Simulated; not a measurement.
# MoSi2N4/MoSi2N4 (MoSi2N4 type multilayer): a band-gap study from PBEsol to G0W0 at the band limit

The study climbs from cheap functionals to G0W0 on MoSi2N4/MoSi2N4 (MoSi2N4 type multilayer) and then asks what each convergence step is worth.

Method: density functionals, hybrids, G0W0, plane waves, PAW.

## 1. Starting point

The cell holds 14 atoms: 2 Mo, 8 N and 4 Si. Cell: a = 2.910 Å, b = 2.910 Å, c = 61.400 Å, α = 90.0°, β = 90.0°, γ = 120.0°. It derives from Mo1N4Si2. Regions: layer 1 (MoSi2N4), 7 atoms (1 Mo, 4 N and 2 Si); layer 2 (MoSi2N4), 7 atoms (1 Mo, 4 N and 2 Si). Vacuum lies along c.

Coordinates:

```xyz
14
Lattice="2.9100 0.0000 0.0000 -1.4550 2.5201 0.0000 0.0000 0.0000 61.4000" Properties=species:S:1:pos:R:3
Mo    0.0000    0.0000   25.6500
N     0.0000    1.6801   26.9000
N     0.0000    1.6801   24.4000
Si    0.0000    1.6801   28.6500
Si    0.0000    1.6801   22.6500
N     1.4550    0.8400   29.1500
N     1.4550    0.8400   22.1500
Mo    0.0000    0.0000   35.7500
N     1.4550    0.8400   37.0000
N     1.4550    0.8400   34.5000
Si    1.4550    0.8400   38.7500
Si    1.4550    0.8400   32.7500
N     0.0000    1.6801   39.2500
N     0.0000    1.6801   32.2500
```

The start is a generated structure, not a measured one. At the settings of the band run the largest force is still 0.09 eV/Å. The Coulomb interaction is cut off across the vacuum.

## 2. Relaxing the structure

A relaxation at this level of theory: leftover forces would pass straight into the levels.

This step: DFT, PBEsol-D3(BJ), plane waves, PAW; PAW set soft_1.

input.yaml

```yaml
crystal:
  lattice:
    - [2.91, 0.0, 0.0]
    - [-1.455, 2.520133925, 0.0]
    - [0.0, 0.0, 61.4]
  atoms:
    - { symbol: Mo, position: [0.0, 0.0, 0.417752443] }
    - { symbol: "N", position: [0.3333333333, 0.6666666667, 0.4381107492] }
    - { symbol: "N", position: [0.3333333333, 0.6666666667, 0.3973941368] }
    - { symbol: Si, position: [0.3333333333, 0.6666666667, 0.4666123779] }
    - { symbol: Si, position: [0.3333333333, 0.6666666667, 0.3688925081] }
    - { symbol: "N", position: [0.6666666667, 0.3333333333, 0.4747557003] }
    - { symbol: "N", position: [0.6666666667, 0.3333333333, 0.3607491857] }
    - { symbol: Mo, position: [0.0, 0.0, 0.582247557] }
    - { symbol: "N", position: [0.6666666667, 0.3333333333, 0.6026058632] }
    - { symbol: "N", position: [0.6666666667, 0.3333333333, 0.5618892508] }
    - { symbol: Si, position: [0.6666666667, 0.3333333333, 0.6311074919] }
    - { symbol: Si, position: [0.6666666667, 0.3333333333, 0.5333876221] }
    - { symbol: "N", position: [0.3333333333, 0.6666666667, 0.6392508143] }
    - { symbol: "N", position: [0.3333333333, 0.6666666667, 0.5252442997] }
  periodic: [true, true, false]
kpoints:
  mp_grid: { grid: [9, 9, 1] }
hamiltonian:
  xc: pbesol
  dispersion: d3bj
  pseudopotentials: { kind: paw, paw: { folder: soft_1 }, xc_functional: pbe }
scf:
  occupations: { method: fermi_dirac, width: 0.02 }
relax:
  f_tol: 0.01
  max_steps: 100
  cell: {}
output:
  write_density: true
  write_potential: true
  elf: true
  volumetric_format: npy
```

The run is started by

```sh
$ dft run input.yaml --threads 2 --pin off --max-ram 92160MiB --backend cuda --events-out ev --progress --plain --runs-dir out --devices 1 --max-vram 13GiB
```

Numbers of over 12 decimals in the logs are rounded to 6 here.

The log of the run:

```text
GPUs: using 1 of 1 available (devices: 1).
Engine: dft, x86_64-unknown-linux-gnu
Pseudopotentials: kind: paw
Pseudopotential: Mo, paw, valence charge 14, recommended cutoff 420 eV (normal), soft_1/Mo.paw
Pseudopotential: N, paw, valence charge 5, recommended cutoff 420 eV (normal), soft_1/N.paw
Pseudopotential: Si, paw, valence charge 4, recommended cutoff 420 eV (normal), soft_1/Si.paw
Functional definition: PBEsol
  exchange = pbesol_x
  correlation = pbesol_c
device memory: the entry about to start is reckoned to put 3.4 GiB on a device that reports 42.0 GiB free (of which the cap on the GPU budget leaves the run 13.0 GiB)
GPU FFT provider: cuFFT
GPU libraries: cuBLAS 13.8.2, cuFFT 12.4.0, cuSOLVER 12.3.4
Crystal: 14 atoms, lattice volume = 450.282 Å³
Basis set: ecut = 420 eV, 8761 PW (Γ), exchange–correlation on 40×40×864 points (8 copies of the dense FFT grid, shifted against one another)
Bands: 56, of which v1, the nominal top of the filled ones, is band 42 counted from 1 (41 counted from 0)
Symmetry: 12 space group operations
Space group: P-3m1 (ITA 164), of the structure as read, at distance tolerance 7.7e-5 Å
k-points: 12 of 81
Non-local potential: Mo, projectors of the file, l = 0: 3, l = 1: 2, l = 2: 2, l = 3: 1
Non-local potential: N, projectors of the file, l = 0: 2, l = 1: 2, l = 2: 1
Non-local potential: Si, projectors of the file, l = 0: 2, l = 1: 2, l = 2: 1
PAW form: soft (Blöchl's): semilocal exchange-correlation on the pseudo side does not see the compensation charge
PAW frozen core: Mo, regenerated for the run's functional, and the local potential with it (the file was generated under x = pbe(κ = 0.804, μ = 0.219515), c = pbe(β = 0.066725))
PAW frozen core: N, regenerated for the run's functional, and the local potential with it (the file was generated under x = pbe(κ = 0.804, μ = 0.219515), c = pbe(β = 0.066725))
PAW frozen core: Si, regenerated for the run's functional, and the local potential with it (the file was generated under x = pbe(κ = 0.804, μ = 0.219515), c = pbe(β = 0.066725))
PAW one-centre angular grid: Mo, 590 points (default); XC on 64 Gauss nodes
PAW one-centre angular grid: N, 110 points (default); XC on 64 Gauss nodes
PAW one-centre angular grid: Si, 110 points (default); XC on 64 Gauss nodes
Initial density: superposition of atomic densities (neutral atoms: chi_scale 0, normalization atom)
Initial wavefunctions: pseudopotential atomic-orbital guess
GPU buffer pool allocated for 172800 grid points (all kernels)
GPU transforms: local potential and band sums: pruned to the plane-wave sphere, on 20×20×432
Functional: x = pbesol(κ = 0.804, μ = 0.123457), c = pbesol(β = 0.046)
[...]
E_vpaw       = -490.960985  (= ΣTr[D̂ρ^β])
  E_aug_tail   = 0.006950  (compensation charges beyond the density's cutoff)
  E_ewald      = 406268.831377
  E_disp       = -3.237810  (pairwise vdW)
  E_core_change = 0.769633  (= ΣΔE_core)
  E_smearing   = -0.000000  (= −TS)
  E_closure    = -0.000000  (closes the sum)
  Σ components = -15327.083230   (vs F -15327.083230, Δ=0.00e0)
--- Forces (eV/Å), atoms counted from 1 ---
  atom   1  Mo    -0.00000000    -0.00000000     0.00022853
  atom   2  N      0.00000000    -0.00000000     0.00003952
  atom   3  N     -0.00000000    -0.00000000     0.00000036
  atom   4  Si     0.00000000    -0.00000000     0.00011990
  atom   5  Si    -0.00000000    -0.00000000     0.00010299
  atom   6  N      0.00000000     0.00000000     0.00011599
  atom   7  N      0.00000000     0.00000000     0.00012991
  atom   8  Mo     0.00000000     0.00000000    -0.00022853
  atom   9  N     -0.00000000     0.00000000    -0.00000036
  atom  10  N      0.00000000     0.00000000    -0.00003952
  atom  11  Si     0.00000000     0.00000000    -0.00010299
  atom  12  Si     0.00000000     0.00000000    -0.00011990
  atom  13  N     -0.00000000    -0.00000000    -0.00012991
  atom  14  N     -0.00000000    -0.00000000    -0.00011599
  max |Σ_I F_I| component: 7.40e-17 eV/Å
--- 2D stress c σ (N/m, compression-positive) ---
       -0.002553      -0.000000      -0.000000
        0.000000      -0.002553      -0.000000
       -0.000000      -0.000000      -0.000000
  P = ½ c Tr σ = -0.0026 N/m
--- Band table (eV; the first three rows and the last of 12) ---
  k-point 0: bands = [... 38 lower, -8.0098, -7.3559, -5.4428, -5.3201, -2.5562, -2.5562, -2.5550, -2.5550, ... 10 higher]
  k-point 1: bands = [... 38 lower, -7.6916, -7.3251, -5.6939, -5.6414, -2.7530, -2.6720, -2.6003, -2.5999, ... 10 higher]
  k-point 2: bands = [... 38 lower, -7.8481, -7.4477, -6.4364, -6.4152, -2.6821, -2.6594, -2.6573, -2.5769, ... 10 higher]
  k-point 11: bands = [... 38 lower, -7.7391, -7.7391, -5.7865, -5.7865, -3.6435, -3.6435, -1.2085, -1.2085, ... 10 higher]
  ° read free of the cell's end (the report's vacuum.weakly_bound_levels)
--- Relaxed structure (7 steps of the walk, 7 accepted, 2 SCFs on fresh bases) ---
  F+E_penalty+E_count = -15327.08322978 eV   max|allowed force component| = 2.285e-4 eV/Å   (the final SCF, on the basis selected at the relaxed cell)
  cell:  # Å, volume = 440.8035 Å³
    - [2.879208, 0.0, 0]
    - [-1.439604, 2.493467, 0]
    - [0, 0, 61.4]
  atoms:
    - { symbol: Mo, position: [0, 0, 0.421690] }
    - { symbol: N, position: [0.333333, 0.666667, 0.441763] }
    - { symbol: N, position: [0.333333, 0.666667, 0.401601] }
    - { symbol: Si, position: [0.333333, 0.666667, 0.469997] }
    - { symbol: Si, position: [0.333333, 0.666667, 0.373341] }
    - { symbol: N, position: [0.666667, 0.333333, 0.478150] }
    - { symbol: N, position: [0.666667, 0.333333, 0.365016] }
    - { symbol: Mo, position: [0, 0, 0.578310] }
    - { symbol: N, position: [0.666667, 0.333333, 0.598399] }
    - { symbol: N, position: [0.666667, 0.333333, 0.558237] }
    - { symbol: Si, position: [0.666667, 0.333333, 0.626659] }
    - { symbol: Si, position: [0.666667, 0.333333, 0.530003] }
    - { symbol: N, position: [0.333333, 0.666667, 0.634984] }
    - { symbol: N, position: [0.333333, 0.666667, 0.521850] }
[key lines of the parts left out:]
SCF converged after 7 iterations
Free energy (F): -15327.083230 eV
Fermi energy:    -4.495609 eV
```

Run time: 40 s. Hardware: 1 × NVIDIA H100 80GB HBM3 (shared by 6 runs) with 2 threads of AMD EPYC 7R13 (Zen 3), shared host; peak memory 1.1 GiB; 66 s of CPU time.

The steps of the relaxation:

```csv
step,energy less that of the first step (eV),largest force component (eV/Å),volume (Å³)
1,0.0000,0.3481,450.28
2,-0.1516,0.2580,442.84
3,-0.1652,0.1966,440.09
4,-0.1697,0.0788,440.66
5,-0.1701,0.0399,440.80
6,-0.1701,0.0024,440.88
7*,-0.1655,0.0023,440.88
8,-0.1655,0.0002,440.80
9*,-0.1655,0.0002,440.80
```

Relaxation steps marked * repeat the geometry before them on a plane-wave basis chosen anew for their cell, so energy and pressure can jump there.

Forces are held to the 12 operations that the run works with; a distortion that breaks them can't arise in this run.

```csv
cell as run,before,after,change
a (Å),2.910,2.879,-1.1 %
b (Å),2.910,2.879,-1.1 %
```

The atoms that moved most (Å, along periodic axes as changes of fractional coordinates times the final cell, across vacuum about the mean position):

```
atom     dx     dy      dz  length
 Si5  0.000  0.000   0.273   0.273
Si11  0.000  0.000  -0.273   0.273
 N13  0.000  0.000  -0.262   0.262
  N7  0.000  0.000   0.262   0.262
  N9  0.000  0.000  -0.258   0.258
  N3  0.000  0.000   0.258   0.258
 Mo8  0.000  0.000  -0.242   0.242
 Mo1  0.000  0.000   0.242   0.242
```

Final coordinates:

```cif
data_structure
_symmetry_space_group_name_H-M 'P 1'
_symmetry_Int_Tables_number 1
_cell_length_a 2.8792
_cell_length_b 2.8792
_cell_length_c 61.4000
_cell_angle_alpha 90.000
_cell_angle_beta 90.000
_cell_angle_gamma 120.000
_cell_volume 440.80
loop_
_atom_site_label
_atom_site_type_symbol
_atom_site_fract_x
_atom_site_fract_y
_atom_site_fract_z
_atom_site_occupancy
Mo1 Mo 0.00000 0.00000 0.42169 1
N2 N 0.33333 0.66667 0.44176 1
N3 N 0.33333 0.66667 0.40160 1
Si4 Si 0.33333 0.66667 0.47000 1
Si5 Si 0.33333 0.66667 0.37334 1
N6 N 0.66667 0.33333 0.47815 1
N7 N 0.66667 0.33333 0.36502 1
Mo8 Mo 0.00000 0.00000 0.57831 1
N9 N 0.66667 0.33333 0.59840 1
N10 N 0.66667 0.33333 0.55824 1
Si11 Si 0.66667 0.33333 0.62666 1
Si12 Si 0.66667 0.33333 0.53000 1
N13 N 0.33333 0.66667 0.63498 1
N14 N 0.33333 0.66667 0.52185 1
```

## 3. PBEsol bands

The cheap functional maps the bands first; the places of the edges decide which points the dearer methods must see.

This step: DFT, PBEsol, plane waves, PAW; PAW set soft_1.

The cell differs from the one that the last finished run ended in (c 61.400 → 56.400 Å).

input.yaml

```yaml
crystal:
  lattice:
    - [2.8792076796, 0.0, 0.0]
    - [-1.4396038398, 2.4934669933, 0.0]
    - [0.0, 0.0, 56.4]
  atoms:
    - { symbol: Mo, position: [0.0, 0.0, 0.4147479576] }
    - { symbol: "N", position: [0.3333333333, 0.6666666667, 0.4366006737] }
    - { symbol: "N", position: [0.3333333333, 0.6666666667, 0.3928771717] }
    - { symbol: Si, position: [0.3333333333, 0.6666666667, 0.4673375125] }
    - { symbol: Si, position: [0.3333333333, 0.6666666667, 0.362112099] }
    - { symbol: "N", position: [0.6666666667, 0.3333333333, 0.476213252] }
    - { symbol: "N", position: [0.6666666667, 0.3333333333, 0.353048852] }
    - { symbol: Mo, position: [0.0, 0.0, 0.5852520424] }
    - { symbol: "N", position: [0.6666666667, 0.3333333333, 0.6071228283] }
    - { symbol: "N", position: [0.6666666667, 0.3333333333, 0.5633993263] }
    - { symbol: Si, position: [0.6666666667, 0.3333333333, 0.637887901] }
    - { symbol: Si, position: [0.6666666667, 0.3333333333, 0.5326624875] }
    - { symbol: "N", position: [0.3333333333, 0.6666666667, 0.646951148] }
    - { symbol: "N", position: [0.3333333333, 0.6666666667, 0.523786748] }
  periodic: [true, true, false]
kpoints:
  mp_grid: { grid: [9, 9, 1] }
  band_path:
    path:
      - [0, 0, 0]
      - [0.5, 0, 0]
      - [0.3333333333333, 0.3333333333333, 0]
      - [0, 0, 0]
    npoints: 10
hamiltonian:
  xc: pbesol
  pseudopotentials: { kind: paw, paw: { folder: soft_1 }, xc_functional: pbe }
scf:
  occupations: { method: fermi_dirac, width: 0.02 }
  n_extra_bands: 8
output:
  eigenvalues: true
  forces: true
  stress: true
  write_density: true
  write_potential: true
  elf: true
  volumetric_format: npy
```

The log of the run:

```text
[...]
GPUs: using 1 of 1 available (devices: 1).
[...]
GPU FFT provider: cuFFT
GPU libraries: cuBLAS 13.8.2, cuFFT 12.4.0, cuSOLVER 12.3.4
Crystal: 14 atoms, lattice volume = 404.907 Å³
Basis set: ecut = 420 eV, 7917 PW (Γ), exchange–correlation on 40×40×768 points (8 copies of the dense FFT grid, shifted against one another)
Bands: 50, of which v1, the nominal top of the filled ones, is band 42 counted from 1 (41 counted from 0)
Symmetry: 12 space group operations
[...]
k-points: 12 of 81
[...]
GPU buffer pool allocated for 153600 grid points (all kernels)
[...]
SCF iter   1: F=—  HF=-15342.235583 eV  |F-HF|=—  |Δ(HF+E_count)|=         —  Δρ=1.19e-1  dr2=6.72e1  ethr=3.10e-3  ⟨swp⟩=14.7  Hψ=4882  notcnv=0
[...]
SCF iter  13: F=-15323.845411 eV  HF=-15323.845411 eV  |F-HF|=9.31e-9  |Δ(HF+E_count)|=  2.46e-10  Δρ=1.66e-6  dr2=1.46e-8  ethr=1.19e-10  ⟨swp⟩=15.2  Hψ=7103  notcnv=0
SCF 1 converged in 13 iterations: F = -15323.845411 eV  dr2 = 1.46e-8
[...]
NSCF: frozen V_eff on 31 k-points
[...]
SCF converged after 13 iterations
Free energy (F): -15323.845411 eV
[...]
Internal energy: -15323.845411 eV  (E = F + TS)
E sigma→0 (E₀):  -15323.845411 eV
Fermi energy:    -4.495688 eV
[...]
--- Forces (eV/Å), atoms counted from 1 ---
  atom   1  Mo    -0.00000000    -0.00000000    -0.03270740
  atom   2  N     -0.00000000    -0.00000000     0.00678013
  atom   3  N      0.00000000    -0.00000000    -0.02240145
  atom   4  Si    -0.00000000    -0.00000000     0.00217252
  atom   5  Si     0.00000000    -0.00000000    -0.08977726
  atom   6  N      0.00000000     0.00000000     0.00458110
  atom   7  N      0.00000000     0.00000000    -0.03790289
  atom   8  Mo    -0.00000000     0.00000000     0.03270740
  atom   9  N      0.00000000     0.00000000     0.02240145
  atom  10  N     -0.00000000     0.00000000    -0.00678013
  atom  11  Si     0.00000000     0.00000000     0.08977726
  atom  12  Si     0.00000000     0.00000000    -0.00217252
  atom  13  N     -0.00000000    -0.00000000     0.03790289
  atom  14  N     -0.00000000    -0.00000000    -0.00458110
  max |Σ_I F_I| component: 1.85e-17 eV/Å
--- 2D stress c σ (N/m, compression-positive) ---
        7.361707       0.000000       0.000000
        0.000000       7.361707       0.000000
        0.000000       0.000000       0.000000
  P = ½ c Tr σ = 7.3617 N/m
--- Band table (eV; the first three rows and the last of 12) ---
  k-point 0: bands = [... 38 lower, -8.0099, -7.3560, -5.4429, -5.3201, -2.5563, -2.5563, -2.5551, -2.5551, ... 4 higher]
  k-point 1: bands = [... 38 lower, -7.6917, -7.3252, -5.6940, -5.6415, -2.7530, -2.6720, -2.6004, -2.6000, ... 4 higher]
  k-point 2: bands = [... 38 lower, -7.8482, -7.4478, -6.4365, -6.4153, -2.6822, -2.6594, -2.6574, -2.5769, ... 4 higher]
  k-point 11: bands = [... 38 lower, -7.7392, -7.7392, -5.7866, -5.7866, -3.6435, -3.6435, -1.2086, -1.2086, ... 4 higher]
```

It took 11 s on 1 × NVIDIA H100 80GB HBM3 (shared by 6 runs) with 2 threads; peak memory 1.1 GiB; 11 s of CPU time.

In the SCF lines HF is the Harris–Foulkes energy and dr2 the Hartree energy of the density residual, in eV; the loop may stop once dr2 is under the threshold and the program's other checks hold. Hψ counts applications of the Hamiltonian.

Numbers from this step:

| Property | Result |
| --- | --- |
| filled bands | 42 |
| gap | 1.677 eV |
| valence top at | Γ |
| conduction bottom at | K |
| least direct gap | 2.143 eV |
| cell height | 56.40 Å |
| thickness between outer atoms | 16.58 Å |
| ionisation potential (top face) | 5.320 eV |
| electron affinity (top face) | 3.643 eV |

The gap is indirect, with the least direct gap 0.47 eV higher.

Electronic bands along the path, in eV, zero at the top of the highest nominally filled band:

| point | band 39 | band 40 | band 41 | band 42 | band 43 | band 44 | band 45 | band 46 |
| --- | --- | --- | --- | --- | --- | --- | --- | --- |
| Γ | -2.69 | -2.04 | -0.12 | 0.00 | 2.76 | 2.76 | 2.77 | 2.77 |
| halfway | -2.55 | -2.14 | -1.27 | -1.24 | 2.67 | 2.67 | 2.67 | 2.78 |
| M | -2.12 | -2.02 | -1.18 | -1.16 | 2.24 | 2.27 | 2.74 | 2.80 |
| halfway | -2.27 | -2.21 | -0.88 | -0.87 | 2.40 | 2.40 | 3.53 | 3.54 |
| K | -2.42 | -2.42 | -0.47 | -0.47 | 1.68 | 1.68 | 4.11 | 4.11 |
| halfway | -2.49 | -2.31 | -1.46 | -1.45 | 2.66 | 2.73 | 2.92 | 2.93 |
| Γ | -2.69 | -2.04 | -0.12 | 0.00 | 2.76 | 2.76 | 2.77 | 2.77 |

Valence density in the ca plane at fractional y = 0.333, with atoms of N and Si within 0.2 Å of it. It is the smooth field of the valence electrons, not physical close to the nuclei.

Values in e/Å³, 5 rows by 16 columns, each cell a mean:
```
0.0 0.0 0.0 0.0 0.0 0.0 0.0 1.0 1.2 0.2 0.2 0.4 0.2 0.2 1.3 0.9
0.0 0.0 0.0 0.0 0.0 0.0 0.1 2.1 2.1 0.1 0.1 0.2 0.1 0.1 2.2 2.0
0.0 0.0 0.0 0.0 0.0 0.0 0.0 1.0 1.2 0.2 0.2 0.4 0.2 0.2 1.3 0.9
0.0 0.0 0.0 0.0 0.0 0.0 0.0 0.2 0.4 0.3 0.6 0.9 0.6 0.3 0.4 0.2
0.0 0.0 0.0 0.0 0.0 0.0 0.0 0.2 0.4 0.3 0.6 0.9 0.6 0.3 0.4 0.2
```
Columns run along c (16.0 Å, from fractional 0.22 to 0.50 of the cell), rows up along a (2.9 Å). Atoms in or near the plane, at fractional coordinates: N at (0.48, 0.67), N at (0.35, 0.67).

Electrostatic potential energy in the ca plane at fractional y = 0.333, with atoms of N and Si within 0.2 Å of it. With pseudopotentials it is smooth inside the atoms' cores, unlike the true potential.

Ten even steps from '0' (-44 eV) to '9' (0 eV), each cell a mean:
```
99999999999998557889998777899988745899987412
99999999999994004899999888999998400499984021
99999999999982003899999888999998200389983163
99999999999994115899998888899998401599985111
99999999999998657889988767889987756899987533
99999999999998765688887435788886567899998777
99999999999998754688886323688876457899998888
99999999999998766788887545788887667899998777
```
Columns run along c (16.0 Å, from fractional 0.26 to 0.55 of the cell; values clipped at the 3rd and 97th percentile), rows up along a (2.9 Å). Atoms in or near the plane, at fractional coordinates: N at (0.48, 0.67), N at (0.35, 0.67), Si at (0.53, 0.67).

(Continued in part 2 of 2.)

[Paths, hosts, dates, memory and timing lines, banners, echoed tables and standing remarks are left out of the program output.]

[Logs are printed without paths, hosts, clocks, repeated set-up lines and the standing remarks that a program may print on its own settings, such as how far it seeks lower states.]

[Runs of the session that timed out or met a known fault of the program may be left out.]

[Cells called generated may have been cut or substituted from an entry of the Crystallography Open Database or the Materials Project.]

[Hosts, paths, dates, database ids (printed as entryN), source tags and the programs' standing remarks are cut or masked in the printed files.]
